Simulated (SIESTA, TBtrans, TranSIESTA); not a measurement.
# Green-function transport: Rh chain with one Pt atom in line (relaxed at zero bias, lead layers held), part 4 of 4

Aim: the current through Rh chain with one Pt atom in line (relaxed at zero bias, lead layers held) as the bias grows, with the potential solved under bias. The current runs along the third cell vector; the first and last atoms are layers of the leads.

SIESTA 5.4.2, TranSIESTA 5.4.2 and TBtrans 5.4.2; LDA, numerical atomic orbitals (DZP), PseudoDojo norm-conserving files converted to PSML; Green functions with half-infinite leads (the session's first sound run).

So far, transmission at the Fermi level: step 5 (transmission at zero bias) 4.87; step 7 (bias 0.3 V) 3.47. Also open channels of the lead: step 5 5.99.

## (9) Transmission and current under bias, bias 0.6 V

This step: LDA, numerical atomic orbitals (DZP), PseudoDojo norm-conserving files converted to PSML; open system by non-equilibrium Green functions (TBtrans 5.4.2).

Input file TBT.fdf:

```
TS.Voltage 0.6 eV
%block TBT.k
  1 0 0 0.0
  0 1 0 0.0
  0 0 1 0.0
%endblock TBT.k
%block TBT.Contour.line
  from -2.0125 eV to 2.0125 eV
  delta 0.025 eV
  method mid-rule
%endblock TBT.Contour.line
TBT.T.Bulk true
TBT.DOS.Gf true
TBT.T.Eig 3
TBT.Elecs.Eta 0.0001 eV
TBT.DOS.A true
TBT.Current.Orb true
%include DEV.fdf
```

Command:

```sh
> OMP_NUM_THREADS=1 mpirun -n 2 tbtrans TBT.fdf > main.tbt0.6.out
```

The log of the run:

```text
[set-up: chosen lines alone; mixer, timer, moment and ruler lines and repeats of a warning are left out throughout]
                           *  WELCOME TO TBtrans  *
reinit: Reading from file TBT.fdf
reinit: System Label: DEV
tbt: Number of transport k-points = 1
tbt: Electronic temperature (reference)             =  300.0000 K
tbt: Voltage                                        =    0.6000 Volts
tbt:           >> Electrodes <<
tbt: >> Left
tbt:   Chemical shift                               =    0.300000 eV
tbt:   Electronic temperature                       =  300.000000 K
[...]
tbt:   Chemical shift                               =   -0.300000 eV
tbt:   Electronic temperature                       =  300.000000 K
tbt:   Electrode self-energy imaginary Eta          =  0.1000E-03 eV
ts:              >> TBtrans contour <<
 Left principal cell is perfect!
 Right principal cell is perfect!
Region (5): [A]-device
  [ 5 -- 9 ]
  [ 1 -- 4 ]
  [ 5 -- 7 ]
  [ 10 -- 13 ]
  [ 7 -- 9 ]
Region (2): [TRI] device region
tbt: [memory] sum of electrode and sparse: 1.103 MB
tbt: Estimated file size of DEV.TBT.nc: 4.489 MB
[...]
Currents (ensure entire Fermi function window):
Left -> Right, V [V] / I [A]: 0.600000     V / 0.794582E-04 A
Left -> Right, V [V] / P [W]: 0.600000     V / -.242861E-04 W
```

Elapsed: 4.5 s, on 2 MPI ranks of Arm Neoverse V2, shared host; peak memory 0.19 GiB.

One spin; bias 0.6 V. The transmission by energy, zero at the mean Fermi level:

```tsv
energy (eV)	transmission
-2.000	2.90
-1.900	2.90
-1.800	2.89
-1.700	2.88
-1.600	2.86
-1.500	2.84
-1.400	2.82
-1.300	2.79
-1.200	2.79
-1.100	2.77
-1.000	2.76
-0.900	2.75
-0.800	2.89
-0.700	3.30
-0.600	3.46
-0.500	3.62
-0.400	4.30
-0.350	5.28
-0.300	4.24
-0.200	3.38
-0.100	3.38
0.000	3.38
0.100	3.36
0.200	3.35
0.300	3.33
0.400	3.32
0.500	3.29
0.600	2.56
0.700	2.71
0.800	2.51
0.900	0.896
1.000	0.901
1.100	0.905
1.200	0.904
1.300	0.908
1.400	0.915
1.500	0.923
1.600	0.930
1.700	0.938
1.800	0.945
1.900	0.952
2.000	0.959
```

The current is 159 μA for both spins, so I/V is 3.42 G0. TBtrans prints one spin, half of that. It rests on the potential of the step before, which overshoots the leads' levels, so it shares that doubt.

## (10) The open system under bias, bias 0.9 V

This step: LDA, numerical atomic orbitals (DZP), PseudoDojo norm-conserving files converted to PSML; open system by non-equilibrium Green functions (TranSIESTA 5.4.2).

The bias moves on to 0.9 V from the last converged density.

Input file DEV.fdf:

```
SystemLabel DEV
NumberOfAtoms 13
NumberOfSpecies 2
%block ChemicalSpeciesLabel
  1 45 Rh
  2 78 Pt
%endblock ChemicalSpeciesLabel
LatticeConstant 1.0 Ang
%block LatticeVectors
  9.000000 0.000000 0.000000
  0.000000 9.000000 0.000000
  0.000000 0.000000 30.000000
%endblock LatticeVectors
AtomicCoordinatesFormat Ang
%block AtomicCoordinatesAndAtomicSpecies
  4.500000 4.500000 1.150000 1
  4.500000 4.500000 3.450000 1
  4.500000 4.500000 5.750000 1
  4.500000 4.500000 8.050000 1
  4.500000 4.500000 10.341928 1
  4.500000 4.500000 12.631057 1
  4.500000 4.500000 15.000007 2
  4.500000 4.500000 17.368990 1
  4.500000 4.500000 19.658064 1
  4.500000 4.500000 21.950000 1
  4.500000 4.500000 24.250000 1
  4.500000 4.500000 26.550000 1
  4.500000 4.500000 28.850000 1
%endblock AtomicCoordinatesAndAtomicSpecies
XC.Functional LDA
XC.Authors PW92
PAO.BasisSize DZP
PAO.EnergyShift 0.01 Ry
PAO.SplitNorm 0.15
Mesh.Cutoff 300 Ry
ElectronicTemperature 300 K
Spin non-polarized
MaxSCFIterations 120
SCF.MustConverge true
SCF.DM.Tolerance 0.002
SCF.H.Tolerance 0.03 eV
TS.SCF.DM.Tolerance 0.0001
TS.SCF.H.Tolerance 3.675e-04 Ry
SCF.Mixer.Method Pulay
SCF.Mixer.Weight 0.1
SCF.Mixer.History 4
WriteMullikenPop 1
%block kgrid.MonkhorstPack
  1 0 0 0.0
  0 1 0 0.0
  0 0 6 0.0
%endblock kgrid.MonkhorstPack
%block TS.Elecs
  Left
  Right
%endblock TS.Elecs
%block TS.Elec.Left
  HS ELEC.TSHS
  DM-init bulk
  chemical-potential Left
  semi-inf-direction -A3
  electrode-position 1
  bulk true
  Eta 0.0001 eV
  Out-of-core true
  tbt.Out-of-core false
%endblock TS.Elec.Left
%block TS.Elec.Right
  HS ELEC.TSHS
  DM-init bulk
  chemical-potential Right
  semi-inf-direction +A3
  electrode-position end -1
  bulk true
  Eta 0.0001 eV
  Out-of-core true
  tbt.Out-of-core false
%endblock TS.Elec.Right
%block TS.ChemPots
  Left
  Right
%endblock TS.ChemPots
%block TS.ChemPot.Left
  mu V/2
  contour.eq
    begin
      C-Left
      T-Left
    end
%endblock TS.ChemPot.Left
%block TS.Contour.C-Left
  part circle
  from -120.0 eV + V/2 to -10 kT + V/2
  points 40
  method g-legendre
%endblock TS.Contour.C-Left
%block TS.Contour.T-Left
  part tail
  from prev to inf
  points 10
  method g-fermi
%endblock TS.Contour.T-Left
%block TS.ChemPot.Right
  mu -V/2
  contour.eq
    begin
      C-Right
      T-Right
    end
%endblock TS.ChemPot.Right
%block TS.Contour.C-Right
  part circle
  from -120.0 eV - V/2 to -10 kT - V/2
  points 40
  method g-legendre
%endblock TS.Contour.C-Right
%block TS.Contour.T-Right
  part tail
  from prev to inf
  points 10
  method g-fermi
%endblock TS.Contour.T-Right
TS.Elecs.Neglect.Principal true
TS.Contours.Eq.Pole 2.5 eV
%block TS.Contours.nEq
  neq
%endblock TS.Contours.nEq
%block TS.Contour.nEq.neq
  part line
  from -|V|/2 - 5 kT to |V|/2 + 5 kT
  delta 0.02 eV
  method mid-rule
%endblock TS.Contour.nEq.neq
SaveElectrostaticPotential true
DM.UseSaveDM true
SolutionMethod transiesta
TS.Voltage 0.9 eV
TS.SCF.dQ.Converge false
TS.Contours.nEq.Eta 0.005 eV
```

Command:

```sh
> OMP_NUM_THREADS=1 mpirun -n 2 siesta DEV.fdf > main.scf0.9.out
```

The log of the run:

```text
[...]
initatomlists: Number of atoms, orbitals, and projectors:     13   247   248
siesta: k-grid: Number of k-points = 4
ts: Voltage                                         =    0.9000 Volts
Attempting to read DM, EDM from TSDE file... Succeeded...
InitMesh: MESH = 96 x 96 x 320 = 2949120
[...]
iscf     Eharris(eV)        E_KS(eV)     FreeEng(eV)     dDmax    Ef(eV) dHmax(eV)
[...]
ts-scf:   30   -51750.316604   -51750.313208   -51750.313208  0.000101 -4.888845  0.006712
ts-q:    85.304    67.212     0.766    67.212     0.704 -0.132E-01
[...]
ts-q:    85.303    67.212     0.766    67.212     0.704 -0.135E-01
ts-scf:   33   -51750.310957   -51750.311780   -51750.311780  0.000062 -4.888845  0.004987
[...]
SCF Convergence by DM+H criterion
max |DM_out - DM_in|         :     0.0000618723
max |H_out - H_in|      (eV) :     0.0049867470
     Q(TS) - Q(dev)          :    -0.0134578507
SCF cycle converged after 33 iterations
Total charge                  [Q]  :    221.98654
Excess charge                [dQ]  : -1.34579E-02
siesta:         Total =  -41788.768462
siesta:         Fermi =      -4.888845
dhscf: Vacuum level (max, mean) =    0.519130    0.099136 eV
Job completed
```

Elapsed: 38 s, on 2 MPI ranks; peak memory 0.76 GiB.

The potential energy less that at 0 V, bias 0.9 V oscillates, so the rows of the table below give means over windows of 2.3 Å about each position, cut where the curve ends. Its maxima inside the range that stand out by 2 % of the span (Å: eV): 10.3: 0.426, 12.6: 0.511, 15.1: 0.199, 17.3: 0.422, 19.7: 0.517, 25.8: -0.422. Its minima: 9.6: 0.265, 11.3: 0.137, 14.1: -0.0328, 16.6: 0.0399, 18.3: -0.216, 21.1: -0.562.

Electrostatic, mean over the points within 1.5 Å of the atoms' projections. The potential energy less that at 0 V, bias 0.9 V by z; means over each step:

```tsv
z (Å)	potential energy less that at 0 V, bias 0.9 V (eV)
1.15	0.435
3.45	0.401
5.75	0.368
8.05	0.352
10.35	0.270
12.65	0.257
14.95	0.0862
17.25	0.0797
19.55	0.0180
21.85	-0.530
24.15	-0.438
26.45	-0.425
28.75	-0.440
```

The open region is not held to a fixed charge; it ends 0.013 electron under neutrality, which is small. The potential overshoots the leads' levels inside the junction.

## (11) Transmission and current under bias, bias 0.9 V

This step: LDA, numerical atomic orbitals (DZP), PseudoDojo norm-conserving files converted to PSML; open system by non-equilibrium Green functions (TBtrans 5.4.2).

TBT.fdf: that of step 9 with these lines changed.

```diff
@@ -1,2 +1,2 @@
-TS.Voltage 0.6 eV
+TS.Voltage 0.9 eV
 %block TBT.k
```

Command:

```sh
> OMP_NUM_THREADS=1 mpirun -n 2 tbtrans TBT.fdf > main.tbt0.9.out
```

The log of the run:

```text
[set-up: chosen lines alone; mixer, timer, moment and ruler lines and repeats of a warning are left out throughout]
                           *  WELCOME TO TBtrans  *
reinit: Reading from file TBT.fdf
reinit: System Label: DEV
tbt: Number of transport k-points = 1
tbt: Electronic temperature (reference)             =  300.0000 K
tbt: Voltage                                        =    0.9000 Volts
tbt:           >> Electrodes <<
tbt: >> Left
tbt:   Chemical shift                               =    0.450000 eV
tbt:   Electronic temperature                       =  300.000000 K
[...]
tbt:   Chemical shift                               =   -0.450000 eV
tbt:   Electronic temperature                       =  300.000000 K
tbt:   Electrode self-energy imaginary Eta          =  0.1000E-03 eV
ts:              >> TBtrans contour <<
 Left principal cell is perfect!
 Right principal cell is perfect!
Region (5): [A]-device
  [ 5 -- 9 ]
  [ 1 -- 4 ]
  [ 5 -- 7 ]
  [ 10 -- 13 ]
  [ 7 -- 9 ]
Region (2): [TRI] device region
tbt: [memory] sum of electrode and sparse: 1.103 MB
tbt: Estimated file size of DEV.TBT.nc: 4.489 MB
[...]
Currents (ensure entire Fermi function window):
Left -> Right, V [V] / I [A]: 0.900000     V / 0.109376E-03 A
Left -> Right, V [V] / P [W]: 0.900000     V / -.500753E-04 W
```

Run time: 4.5 s. Hardware: 2 MPI ranks; peak memory 0.2 GiB.

One spin; bias 0.9 V. Table of transmission by energy, zero at the mean Fermi level:

```tsv
energy (eV)	transmission
-2.000	2.89
-1.900	2.90
-1.800	2.89
-1.700	2.88
-1.600	2.86
-1.500	2.83
-1.400	2.80
-1.300	2.77
-1.200	2.72
-1.100	2.72
-1.000	2.70
-0.900	2.68
-0.800	2.66
-0.700	2.64
-0.600	3.11
-0.500	3.24
-0.400	3.19
-0.300	3.20
-0.200	3.21
-0.100	3.21
0.000	3.20
0.100	3.18
0.200	3.15
0.300	3.09
0.400	2.93
0.500	2.39
0.600	2.23
0.700	0.768
0.800	0.841
0.900	0.871
1.000	0.886
1.100	0.896
1.200	0.904
1.300	0.911
1.400	0.915
1.500	0.922
1.600	0.929
1.700	0.937
1.800	0.944
1.900	0.950
2.000	0.956
```

The current is 219 μA for both spins, so I/V is 3.14 G0. TBtrans prints one spin, half of that. It rests on the potential of the step before, which overshoots the leads' levels, so it shares that doubt.

## (12) Self-consistent junction under bias, bias 1.2 V

This step: LDA, numerical atomic orbitals (DZP), PseudoDojo norm-conserving files converted to PSML; open system by non-equilibrium Green functions (TranSIESTA 5.4.2).

The bias moves on to 1.2 V from the last converged density.

DEV.fdf: that of step 10 with these lines changed.

```diff
@@ -136,3 +136,3 @@
 SolutionMethod transiesta
-TS.Voltage 0.9 eV
+TS.Voltage 1.2 eV
 TS.SCF.dQ.Converge false
```

Command:

```sh
> OMP_NUM_THREADS=1 mpirun -n 2 siesta DEV.fdf > main.scf1.2.out
```

The log of the run:

```text
[...]
initatomlists: Number of atoms, orbitals, and projectors:     13   247   248
siesta: k-grid: Number of k-points = 4
ts: Voltage                                         =    1.2000 Volts
Attempting to read DM, EDM from TSDE file... Succeeded...
InitMesh: MESH = 96 x 96 x 320 = 2949120
[...]
iscf     Eharris(eV)        E_KS(eV)     FreeEng(eV)     dDmax    Ef(eV) dHmax(eV)
[...]
ts-scf:   27   -51750.589223   -51750.595367   -51750.595367  0.000259 -4.888845  0.003240
ts-q:    85.428    67.212     0.708    67.212     0.608 -0.432E-01
[...]
ts-q:    85.429    67.212     0.708    67.212     0.608 -0.432E-01
ts-scf:   30   -51750.591132   -51750.593956   -51750.593956  0.000042 -4.888845  0.000975
[...]
SCF Convergence by DM+H criterion
max |DM_out - DM_in|         :     0.0000423963
max |H_out - H_in|      (eV) :     0.0009745774
     Q(TS) - Q(dev)          :    -0.0431557448
SCF cycle converged after 30 iterations
Total charge                  [Q]  :    221.95684
Excess charge                [dQ]  : -4.31557E-02
siesta:         Total =  -41789.050639
siesta:         Fermi =      -4.888845
dhscf: Vacuum level (max, mean) =    0.669243    0.079879 eV
Job completed
```

Elapsed: 36 s, on 2 MPI ranks; peak memory 0.8 GiB.

The potential energy less that at 0 V, bias 1.2 V oscillates, so the rows of the table below give means over windows of 2.25 Å about each position, cut where the curve ends. Its maxima inside the range that stand out by 2 % of the span (Å: eV): 10.3: 0.485, 12.6: 0.647, 15.1: 0.235, 17.3: 0.494, 19.6: 0.653, 26.2: -0.563. Its minima: 9.4: 0.277, 11.3: 0.181, 14.2: 0.0131, 16.6: 0.118, 18.2: -0.220, 21.1: -0.836.

Electrostatic, mean over the points within 1.5 Å of the atoms' projections. The potential energy less that at 0 V, bias 1.2 V by z; means over each step:

```tsv
z (Å)	potential energy less that at 0 V, bias 1.2 V (eV)
1.12	0.574
3.38	0.510
5.62	0.434
7.88	0.372
10.12	0.324
12.38	0.371
14.62	0.123
16.88	0.191
19.12	0.129
21.38	-0.733
23.62	-0.622
25.88	-0.565
28.12	-0.575
```

The open region is not held to a fixed charge; it ends 0.043 electron under neutrality, which can shift levels. The potential overshoots the leads' levels inside the junction.

## (13) Comparing the runs

Results by setting:

```tsv
bias (V)	excess charge of the open region (e)
0.3	0.00425
0.6	-0.0027
0.9	-0.0135
1.2	-0.0432
```

The potential energy less that at 0 V (0.3) oscillates, so the rows of the table below give means over windows of 2.34 Å about each position, cut where the curve ends. Its maxima inside the range that stand out by 2 % of the span (Å: eV): 7.9: 0.137, 10.3: 0.149, 12.6: 0.170, 15.1: 0.0812, 17.3: 0.138, 19.7: 0.289, 24.9: -0.136. Its minima: 6.2: 0.127, 9.7: 0.0907, 11.2: 0.0437, 14.0: -0.0129, 16.5: 0.0116, 18.3: -0.0763, 21.9: -0.168.

The runs together. The potential energy less that at 0 V by z; means over each step:

```tsv
z (Å)	0.3 (eV)	0.6 (eV)	0.9 (eV)	1.2 (eV)
1.17	0.145	0.290	0.435	0.573
3.51	0.135	0.269	0.400	0.506
5.85	0.128	0.252	0.367	0.426
8.19	0.129	0.247	0.347	0.356
10.53	0.0882	0.173	0.260	0.305
12.87	0.0758	0.155	0.237	0.335
15.21	0.0383	0.0535	0.0946	0.143
17.55	0.0123	-0.0313	0.0461	0.0863
19.89	0.0297	0.0231	-0.0407	-0.0427
22.23	-0.159	-0.330	-0.516	-0.737
24.57	-0.137	-0.283	-0.431	-0.584
26.91	-0.140	-0.283	-0.426	-0.566
29.25	-0.147	-0.295	-0.442	-0.587
```

## (14) Transmission and current under bias, bias 1.2 V

This step: LDA, numerical atomic orbitals (DZP), PseudoDojo norm-conserving files converted to PSML; open system by non-equilibrium Green functions (TBtrans 5.4.2).

TBT.fdf: that of step 11 with these lines changed.

```diff
@@ -1,2 +1,2 @@
-TS.Voltage 0.9 eV
+TS.Voltage 1.2 eV
 %block TBT.k
```

Command:

```sh
> OMP_NUM_THREADS=1 mpirun -n 2 tbtrans TBT.fdf > main.tbt1.2.out
```

The log of the run:

```text
[set-up: chosen lines alone; mixer, timer, moment and ruler lines and repeats of a warning are left out throughout]
                           *  WELCOME TO TBtrans  *
reinit: Reading from file TBT.fdf
reinit: System Label: DEV
tbt: Number of transport k-points = 1
tbt: Electronic temperature (reference)             =  300.0000 K
tbt: Voltage                                        =    1.2000 Volts
tbt:           >> Electrodes <<
tbt: >> Left
tbt:   Chemical shift                               =    0.600000 eV
tbt:   Electronic temperature                       =  300.000000 K
[...]
tbt:   Chemical shift                               =   -0.600000 eV
tbt:   Electronic temperature                       =  300.000000 K
tbt:   Electrode self-energy imaginary Eta          =  0.1000E-03 eV
ts:              >> TBtrans contour <<
 Left principal cell is perfect!
 Right principal cell is perfect!
Region (5): [A]-device
  [ 5 -- 9 ]
  [ 1 -- 4 ]
  [ 5 -- 7 ]
  [ 10 -- 13 ]
  [ 7 -- 9 ]
Region (2): [TRI] device region
tbt: [memory] sum of electrode and sparse: 1.103 MB
tbt: Estimated file size of DEV.TBT.nc: 4.489 MB
[...]
Currents (ensure entire Fermi function window):
Left -> Right, V [V] / I [A]:  1.20000     V / 0.113944E-03 A
Left -> Right, V [V] / P [W]:  1.20000     V / -.762454E-04 W
```

Elapsed: 4.5 s, on 2 MPI ranks; peak memory 0.2 GiB.

One spin; bias 1.2 V. The transmission by energy, zero at the mean Fermi level:

```tsv
energy (eV)	transmission
-2.000	2.89
-1.900	2.92
-1.800	2.94
-1.700	2.94
-1.600	2.92
-1.500	2.88
-1.400	2.83
-1.300	2.78
-1.200	2.71
-1.100	2.67
-1.000	2.62
-0.900	2.58
-0.800	2.53
-0.700	2.49
-0.600	2.45
-0.500	3.30
-0.400	2.96
-0.300	2.88
-0.200	2.84
-0.100	2.80
0.000	2.76
0.100	2.70
0.200	2.58
0.300	2.10
0.400	1.99
0.500	1.45
0.600	0.658
0.700	0.681
0.800	0.788
0.900	0.851
1.000	0.882
1.100	0.900
1.200	0.912
1.300	0.922
1.400	0.929
1.500	0.934
1.600	0.939
1.700	0.944
1.800	0.949
1.900	0.953
2.000	0.958
```

The current is 228 μA for both spins, so I/V is 2.45 G0. TBtrans prints one spin, half of that. It rests on the potential of the step before, which overshoots the leads' levels, so it shares that doubt.

## (15) The series together

The series side by side:

```tsv
bias (V)	current (A, both spins)
0.3	8.13e-5
0.6	1.59e-4
0.9	2.19e-4
1.2	2.28e-4
```

The runs together. Table of transmission by energy, zero at the mean Fermi level:

```tsv
energy (eV)	0.3	0.6	0.9	1.2
-2.0000	2.86	2.90	2.89	2.89
-1.7500	2.85	2.88	2.89	2.94
-1.5000	2.84	2.84	2.83	2.88
-1.2500	2.84	2.79	2.75	2.75
-1.0000	2.82	2.76	2.70	2.62
-0.7500	3.62	3.07	2.65	2.51
-0.5000	4.17	3.62	3.24	3.30
-0.3750	4.80	4.78	3.19	2.93
-0.3500	4.76	5.28	3.19	2.91
-0.2500	4.17	3.37	3.20	2.85
0.0000	3.47	3.38	3.20	2.76
0.2500	3.44	3.34	3.13	2.45
0.5000	3.43	3.29	2.39	1.45
0.7500	2.73	2.75	0.813	0.736
1.0000	0.910	0.901	0.886	0.882
1.2500	0.905	0.905	0.908	0.917
1.5000	0.925	0.923	0.922	0.934
1.7500	0.945	0.942	0.940	0.946
2.0000	0.963	0.959	0.956	0.958
```

## (16) Current against voltage

This step: LDA, numerical atomic orbitals (DZP), PseudoDojo norm-conserving files converted to PSML; open system by non-equilibrium Green functions (SIESTA post-processed).

The currents of all voltages are gathered, beside the estimate that a fixed zero-bias T(E) would give.

Table of current through one cell, both spins by bias:

```tsv
bias (V)	self-consistent (μA)	from the zero-bias transmission (μA)
0.000	0	0
0.300	81.3	98.5
0.600	159	193
0.900	219	284
1.200	228	374
```

## (17) Results

| Property | Result |
| --- | --- |
| conductance, first run | 4.36 G₀ |
| largest force component left on a free atom in the relaxation shown, at its settings | 0.0488 eV/Å |
| current at 1.2 V, first run | 228 μA |

In words: The junction conducts 4.36 G0 at zero bias and carries 228 μA at 1.2 V. The junction passes 79 % of what the lead's channels allow (their thermal mean is 5.54). A band edge or a sharp feature lies within a few thermal energies of the Fermi level, so the conductance differs from T(E_F), and it and the thermopower move with small shifts of the levels. At 1.2 V the self-consistent current is 0.61 times what the zero-bias transmission gives. Under bias the potential overshoots the leads' levels inside the junction. No spin polarisation was allowed, although thin structures of Pt and Rh can carry moments. The leads are evenly spaced chains of single atoms, an idealisation: real ones can dimerise or buckle, and some carry moments. Spin-orbit coupling is left out.

[Logs are printed without paths, hosts, clocks, repeated set-up lines and the standing remarks that a program may print on its own settings, such as how far it seeks lower states.]

[Hosts, paths, dates, database ids (printed as entryN), source tags and the programs' standing remarks are cut or masked in the printed files.]

[The hand estimate by Mott's formula is printed only where it lies within 25 % of the full integral.]
